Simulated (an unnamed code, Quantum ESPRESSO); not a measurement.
# Work function of Ti(0001), 6 layers, part 2 of 6

How much energy does it take to lift an electron out of Ti(0001), 6 layers, and how far do the settings matter?

Quantum ESPRESSO 7.5; plane-wave DFT, PBE, GBRV ultrasoft pseudopotentials; cross-check by the unnamed code with PAW datasets.

So far. Step 2 (Relaxing the ions): The relaxation lowers the energy by 20 meV an atom. On the free atoms the largest force ends at 0.021 eV/Å.

## Step 3: SCF with pw.x

One self-consistent run gives the Fermi level and the density from which pp.x builds the potential.

scf.in reads:

```
&control
  prefix = 'scf'
  outdir = './out'
  pseudo_dir = './pseudo'
  calculation = 'scf'
  tprnfor = .true.
/
&system
  ibrav = 0
  nat = 6
  ntyp = 1
  ecutwfc = 40
  ecutrho = 200
  occupations = 'smearing'
  smearing = 'mv'
  degauss = 0.02
/
&electrons
  conv_thr = 1e-07
  mixing_beta = 0.4
  electron_maxstep = 120
  mixing_mode = 'local-TF'
/
ATOMIC_SPECIES
  Ti  47.8670  ti_pbe_v1.4.uspp.F.UPF
CELL_PARAMETERS angstrom
  2.95000000000000 0.00000000000000 0.00000000000000
  1.47500000000000 2.55477494116409 0.00000000000000
  0.00000000000000 0.00000000000000 27.71150000000000
ATOMIC_POSITIONS crystal
  Ti  0.666666666700 0.666666666700 0.293910159200
  Ti  0.000000000000 0.000000000000 0.372071779300
  Ti  0.666666666700 0.666666666700 0.457737762300
  Ti  0.000000000000 0.000000000000 0.542262237700
  Ti  0.666666666700 0.666666666700 0.627928220700
  Ti  0.000000000000 0.000000000000 0.706089840800
K_POINTS automatic
  12 12 1 0 0 0
```

Command:

```bash
OMP_NUM_THREADS=1 mpirun -n 4 pw.x -nk 4 -in scf.in > scf.out
```

Log:

```text
[banner, memory and clock lines left out]
Program PWSCF v.7.5 starts
[citation notice left out]

[...]
Message from routine setup:
[...]
bravais-lattice index     =            0
     lattice parameter (alat)  =       5.5747  a.u.
     unit-cell volume          =    1409.3904 (a.u.)^3
     number of atoms/cell      =            6
     number of atomic types    =            1
     number of electrons       =        72.00
     number of Kohn-Sham states=           43
     kinetic-energy cutoff     =      40.0000  Ry
     charge density cutoff     =     200.0000  Ry
     scf convergence threshold =      1.0E-07
     mixing beta               =       0.4000
     number of iterations used =            8  local-TF  mixing
     Exchange-correlation=  SLA  PW   PBX  PBC
                           (   1   4   3   4   0   0   0)

[...]
PseudoPot. # 1 for Ti read from file:
     ./pseudo/ti_pbe_v1.4.uspp.F.UPF
     Pseudo is Ultrasoft + core correction, Zval = 12.0
     Generated by new atomic code, or converted to UPF format
     Using radial grid of  851 points,  6 beta functions with:
                l(1) =   0
                l(2) =   0
                l(3) =   1
                l(4) =   1
                l(5) =   2
                l(6) =   2
     Q(r) pseudized with  6 coefficients,  rinner =    1.000   1.000   1.000
                                                       1.000   1.000

     atomic species   valence    mass     pseudopotential
     Ti               12.00    47.86700     Ti( 1.00)

     12 Sym. Ops., with inversion, found ( 6 have fractional translation)

[...]
number of k points=    19  Marzari-Vanderbilt smearing, width (Ry)=  0.0200
[...]
Dense  grid:    67483 G-vectors     FFT dimensions: (  27,  27, 240)

     Smooth grid:    48271 G-vectors     FFT dimensions: (  24,  24, 216)

     Check: negative core charge=   -0.000005

     Initial potential from superposition of free atoms

     starting charge      65.9997, renormalised to      72.0000

     negative rho (up, down):  1.468E-02 0.000E+00
     Starting wfcs are   60 randomized atomic wfcs

     Self-consistent Calculation

     iteration #  1     ecut=    40.00 Ry     beta= 0.40
     Davidson diagonalization with overlap
     ethr =  1.00E-02,  avg # of iterations =  5.4

     negative rho (up, down):  1.722E-02 0.000E+00

     total energy              =    -715.73073017 Ry
     estimated scf accuracy    <       3.91052696 Ry

     iteration #  2     ecut=    40.00 Ry     beta= 0.40
[...]
negative rho (up, down):  2.998E-02 0.000E+00

[...]
total energy              =    -714.90896059 Ry
     estimated scf accuracy    <       1.67073918 Ry

     iteration #  3     ecut=    40.00 Ry     beta= 0.40
[...]
negative rho (up, down):  2.561E-02 0.000E+00

[...]
total energy              =    -715.34811215 Ry
     estimated scf accuracy    <       0.06911457 Ry

     iteration #  4     ecut=    40.00 Ry     beta= 0.40
[...]
negative rho (up, down):  2.469E-02 0.000E+00

[...]
total energy              =    -715.36784867 Ry
     estimated scf accuracy    <       0.00792079 Ry

     iteration #  5     ecut=    40.00 Ry     beta= 0.40
[...]
negative rho (up, down):  2.282E-02 0.000E+00

[...]
total energy              =    -715.36900860 Ry
     estimated scf accuracy    <       0.00286115 Ry

     iteration #  6     ecut=    40.00 Ry     beta= 0.40
[...]
negative rho (up, down):  2.063E-02 0.000E+00

[...]
total energy              =    -715.36923013 Ry
     estimated scf accuracy    <       0.00135552 Ry

[...]
iteration # 14     ecut=    40.00 Ry     beta= 0.40
[...]
negative rho (up, down):  9.756E-03 0.000E+00

[...]
total energy              =    -715.36852221 Ry
     estimated scf accuracy    <       0.00000277 Ry

     iteration # 15     ecut=    40.00 Ry     beta= 0.40
[...]
negative rho (up, down):  9.739E-03 0.000E+00

[...]
total energy              =    -715.36852265 Ry
     estimated scf accuracy    <       0.00000023 Ry

     iteration # 16     ecut=    40.00 Ry     beta= 0.40
[...]
negative rho (up, down):  9.727E-03 0.000E+00

[...]
total energy              =    -715.36852274 Ry
     estimated scf accuracy    <       0.00000035 Ry

     iteration # 17     ecut=    40.00 Ry     beta= 0.40
[...]
negative rho (up, down):  9.721E-03 0.000E+00

[...]
End of self-consistent calculation

          k = 0.0000 0.0000 0.0000 (  6093 PWs)   bands (ev):

   -52.2837 -52.2834 -52.2110 -52.1512 -52.0599 -52.0561 -28.8181 -28.7806
   -28.6502 -28.4109 -28.2561 -28.2561 -28.2560 -28.2560 -28.1892 -28.1783
   -28.1783 -28.1337 -28.1337 -28.1301 -28.0664 -28.0664 -28.0635 -28.0635
    -1.3533  -0.8494  -0.0654   0.8237   1.5173   1.8803   4.3905   4.4135
     4.9184   4.9215   5.2146   5.2146   5.2240   5.2241   5.2491   5.3119
     5.3124   5.3196   5.3196

          k = 0.0000 0.0962 0.0000 (  6073 PWs)   bands (ev):

   -52.2782 -52.2779 -52.2053 -52.1472 -52.0565 -52.0529 -28.8056 -28.7716
   -28.6470 -28.4206 -28.2980 -28.2878 -28.2644 -28.2642 -28.2058 -28.1973
   -28.1870 -28.1448 -28.1399 -28.1301 -28.0906 -28.0901 -28.0718 -28.0686
    -1.1633  -0.6646   0.1116   0.9933   1.6833   2.0373   4.3104   4.3322
     4.7323   4.8195   4.9284   5.1090   5.1292   5.3076   5.3177   5.3322
     5.3441   5.3960   5.4477

[...]
the Fermi energy is     4.6035 ev

!    total energy              =    -715.36852267 Ry
     estimated scf accuracy    <       0.00000009 Ry
     smearing contrib. (-TS)   =      -0.00257797 Ry
     internal energy E=F+TS    =    -715.36594470 Ry

     The total energy is F=E-TS. E is the sum of the following terms:
     one-electron contribution =   -5639.84090492 Ry
     hartree contribution      =    2820.60384094 Ry
     xc contribution           =    -108.10008822 Ry
     ewald contribution        =    2211.97120750 Ry

     convergence has been achieved in  17 iterations

     negative rho (up, down):  9.721E-03 0.000E+00

     Forces acting on atoms (cartesian axes, Ry/au):

     atom    1 type  1   force =     0.00000000    0.00000000    0.00063878
     atom    2 type  1   force =     0.00000000    0.00000000   -0.00083156
     atom    3 type  1   force =     0.00000000    0.00000000    0.00724888
     atom    4 type  1   force =     0.00000000    0.00000000   -0.00724888
     atom    5 type  1   force =     0.00000000    0.00000000    0.00083156
     atom    6 type  1   force =     0.00000000    0.00000000   -0.00063878

     Total force =     0.010358     Total SCF correction =     0.000563

[...]
```

Hardware: 4 MPI ranks of Arm Neoverse V1, shared host.

Numbers from this step:

| Property | Result |
| --- | --- |
| Fermi energy | 4.604 eV |

The run needed 17 iterations to bring the estimated error under 1e-07 Ry; the largest force on any atom, held or free, is 0.19 eV/Å.

## Step 4: Electrostatic potential

The vacuum level is read from the electrostatic potential (plot_num = 11), averaged over planes.

pot.in reads:

```
&inputpp
  prefix = 'scf'
  outdir = './out'
  filplot = 'pot.dat'
  plot_num = 11
/
```

Command:

```bash
OMP_NUM_THREADS=1 mpirun -n 4 pp.x -in pot.in > pot.out
```

Log:

```text
[banner, memory and clock lines left out]
Program POST-PROC v.7.5 starts

          URL

     ./out/scf.save/

     IMPORTANT: XC functional enforced from input :
     Exchange-correlation= PBE
                           (   1   4   3   4   0   0   0)
     Any further DFT definition will be discarded
     Please, verify this is what you really want

     Check: negative core charge=   -0.000005

     negative rho (up, down):  9.721E-03 0.000E+00

     Calling punch_plot, plot_num =  11
     Writing data to file  pot.dat
     Message from routine chdens:
     namelist plot not found or invalid, exiting
```

This step gave:

- work function of the upper face: 4.412 eV
- slope of the potential above: 0.001296 eV/Å
- upper vacuum line continued to the top atoms, over the Fermi level: 4.405 eV
- work function of the lower face: 4.412 eV
- slope of the potential below: -9.62e-4 eV/Å
- lower vacuum line continued to the bottom atoms, over the Fermi level: 4.407 eV

The potential energy, planar mean oscillates, so the rows of the table below give means over windows of 2.31 Å about each position, cut where the curve ends. Its maxima inside the range that stand out by 2 % of the span (Å: eV): 9.2: -1.36, 11.5: -0.267, 13.9: -0.415, 16.2: -0.267, 18.5: -1.36. Its minima: 8.1: -19.4, 10.3: -19.3, 12.7: -19.3, 15.0: -19.3, 17.4: -19.3, 19.6: -19.4.

Electrostatic potential energy of an electron; zero at the Fermi level. Potential energy, planar mean against z; means over each step:

| z (Å) | potential energy, planar mean (eV) |
| --- | --- |
| 1.16 | 4.41 |
| 3.46 | 4.41 |
| 5.77 | 3.70 |
| 8.08 | -9.00 |
| 10.39 | -8.85 |
| 12.70 | -8.81 |
| 15.01 | -8.81 |
| 17.32 | -8.85 |
| 19.63 | -8.99 |
| 21.94 | 3.71 |
| 24.25 | 4.41 |
| 26.56 | 4.41 |

Electrostatic potential energy in the ca plane at fractional y = 0.000, with atoms of Ti within 0.2 Å of it. With pseudopotentials it is smooth inside the atoms' cores, unlike the true potential.

Ten even steps from '0' (-78 eV) to '9' (4 eV), each cell a mean:
```
99962015899999986201689999998300379999999999
99986457999999998645899999998744789999999999
89998889998888999888999888899888899999999999
78999999998778999999999877899999999999999999
88999899998878999989999887899998999999999999
89987678999889998767899988999866899999999999
99973126899999997312689999998511589999999999
99961004899999986100589999997200279999999999
```
Columns run along c (16.0 Å, from fractional 0.31 to 0.89 of the cell; values clipped at the 3rd and 97th percentile), rows up along a (3.0 Å). Atoms in or near the plane, at fractional coordinates: Ti at (0.37, 0.00), Ti at (0.54, 0.00), Ti at (0.71, 0.00).

The vacuum is flat to 1.3 meV/Å, so its level is well defined. Inside the slab the curve depends on the local part of the pseudopotentials; only the vacuum level has a meaning of its own.

## Step 5: Planar and running averages

average.x takes the planar mean and smooths it over a window of one repeat.

avg.in reads:

```
1
pot.dat
1.0
473
3
4.4263055017
```

Command:

```bash
OMP_NUM_THREADS=1 average.x < avg.in > avg.out
```

Log:

```text
[banner, memory and clock lines left out]
Program AVERAGE v.7.5 starts

          URL

     Reading header from file  pot.dat
     Reading data from file  pot.dat
     Output written to file avg.dat

[...]
```

Numbers from this step:

```
average.x's running mean inside the slab, on the run's own zero                  : -4.029 eV
mean potential by an exact Fourier window inside the slab, on the run's own zero : -4.032 eV
```

The potential energy (planar mean) oscillates, so the rows of the table below give means over windows of 2.31 Å about each position, cut where the curve ends. Its maxima inside the range that stand out by 2 % of the span (Å: eV): 9.2: -1.37, 11.5: -0.233, 13.9: -0.430, 16.2: -0.233, 18.5: -1.37. Its minima: 8.1: -19.4, 10.3: -19.3, 12.7: -19.3, 15.0: -19.3, 17.4: -19.3, 19.6: -19.6.

Electrostatic potential energy of an electron; zero at the Fermi level; window 2.3423 Å. Potential energy against z; means over each step:

| z (Å) | planar mean (eV) | running mean (eV) |
| --- | --- | --- |
| 1.16 | 4.41 | 4.41 |
| 3.46 | 4.41 | 4.40 |
| 5.77 | 3.70 | 2.88 |
| 8.08 | -9.00 | -8.21 |
| 10.39 | -8.85 | -8.98 |
| 12.70 | -8.81 | -8.64 |
| 15.01 | -8.81 | -8.64 |
| 17.32 | -8.85 | -8.99 |
| 19.63 | -8.99 | -8.19 |
| 21.94 | 3.71 | 2.90 |
| 24.25 | 4.41 | 4.40 |
| 26.56 | 4.41 | 4.41 |

Where the running mean is not flat inside, average.x's window, rounded to the grid, doesn't match the spacings there.

## Step 6: Valence density

plot_num = 0 writes the valence density.

rho.in reads:

```
&inputpp
  prefix = 'scf'
  outdir = './out'
  filplot = 'rho.dat'
  plot_num = 0
/
```

Command:

```bash
OMP_NUM_THREADS=1 mpirun -n 4 pp.x -in rho.in > rho.out
```

Log:

```text
[banner, memory and clock lines left out]
Program POST-PROC v.7.5 starts

          URL

     ./out/scf.save/

     IMPORTANT: XC functional enforced from input :
     Exchange-correlation= PBE
                           (   1   4   3   4   0   0   0)
     Any further DFT definition will be discarded
     Please, verify this is what you really want

     Check: negative core charge=   -0.000005

     negative rho (up, down):  9.721E-03 0.000E+00

     Calling punch_plot, plot_num =   0
     Writing data to file  rho.dat
     Message from routine chdens:
     namelist plot not found or invalid, exiting
```

Hardware: 4 MPI ranks.

This step gave:

```
electrons by integration : 72.00 e
```

The valence density, planar mean oscillates, so the rows of the table below give means over windows of 1 Å about each position, cut where the curve ends. Its maxima inside the range that stand out by 2 % of the span (Å: e/Å³): 8.2: 1.41, 10.3: 1.40, 12.7: 1.41, 15.0: 1.41, 17.4: 1.40, 19.5: 1.41. Its minima: 9.2: 0.227, 11.5: 0.183, 13.9: 0.187, 16.2: 0.183, 18.5: 0.227.

Mean over planes. The valence density, planar mean by z; means over each step:

| z (Å) | valence density, planar mean (e/Å³) |
| --- | --- |
| 3 | 2.4e-5 |
| 4 | 2.1e-4 |
| 5 | 0.00183 |
| 6 | 0.0144 |
| 7 | 0.113 |
| 8 | 1.13 |
| 9 | 0.401 |
| 10 | 0.993 |
| 11 | 0.532 |
| 12 | 0.539 |
| 13 | 0.979 |
| 14 | 0.264 |
| 15 | 1.18 |
| 16 | 0.282 |
| 17 | 0.878 |
| 18 | 0.662 |
| 19 | 0.702 |
| 20 | 0.821 |
| 21 | 0.0559 |
| 22 | 0.00809 |
| 23 | 9.8e-4 |
| 24 | 1.1e-4 |

Valence density in the ca plane at fractional y = 0.000, with atoms of Ti within 0.2 Å of it. It is the smooth field of the valence electrons, not physical close to the nuclei.

Values in e/Å³, 5 rows by 16 columns, each cell a mean:
```
0.2 2.9 3.5 0.2 0.2 0.3 4.6 1.8 0.2 0.2 1.6 4.8 0.2 0.0 0.0 0.0
0.3 0.4 0.4 0.2 0.3 0.2 0.5 0.3 0.2 0.3 0.3 0.5 0.1 0.0 0.0 0.0
0.3 0.2 0.2 0.2 0.5 0.2 0.2 0.2 0.3 0.4 0.2 0.2 0.1 0.0 0.0 0.0
0.3 0.8 1.0 0.2 0.3 0.2 1.3 0.5 0.2 0.3 0.5 1.3 0.1 0.0 0.0 0.0
0.2 3.7 4.1 0.2 0.2 0.3 5.1 2.6 0.2 0.2 2.3 5.4 0.3 0.0 0.0 0.0
```
Columns run along c (16.0 Å, from fractional 0.31 to 0.89 of the cell), rows up along a (3.0 Å). Atoms in or near the plane, at fractional coordinates: Ti at (0.37, 0.00), Ti at (0.54, 0.00), Ti at (0.71, 0.00).

The density integrates to 72.000 electrons, as the 72 of the input ask.

[end of part 2 of 6]

[Logs are printed without paths, hosts, clocks, repeated set-up lines and the standing remarks that a program may print on its own settings, such as how far it seeks lower states.]

[Hosts, paths, dates, database ids (printed as entryN), source tags and the programs' standing remarks are cut or masked in the printed files.]

[Maps of the electrostatic potential energy from the unnamed code leave out the sawtooth potential of an applied field or a dipole correction, so their vacuum need not be flat; planar profiles and work functions include it.]
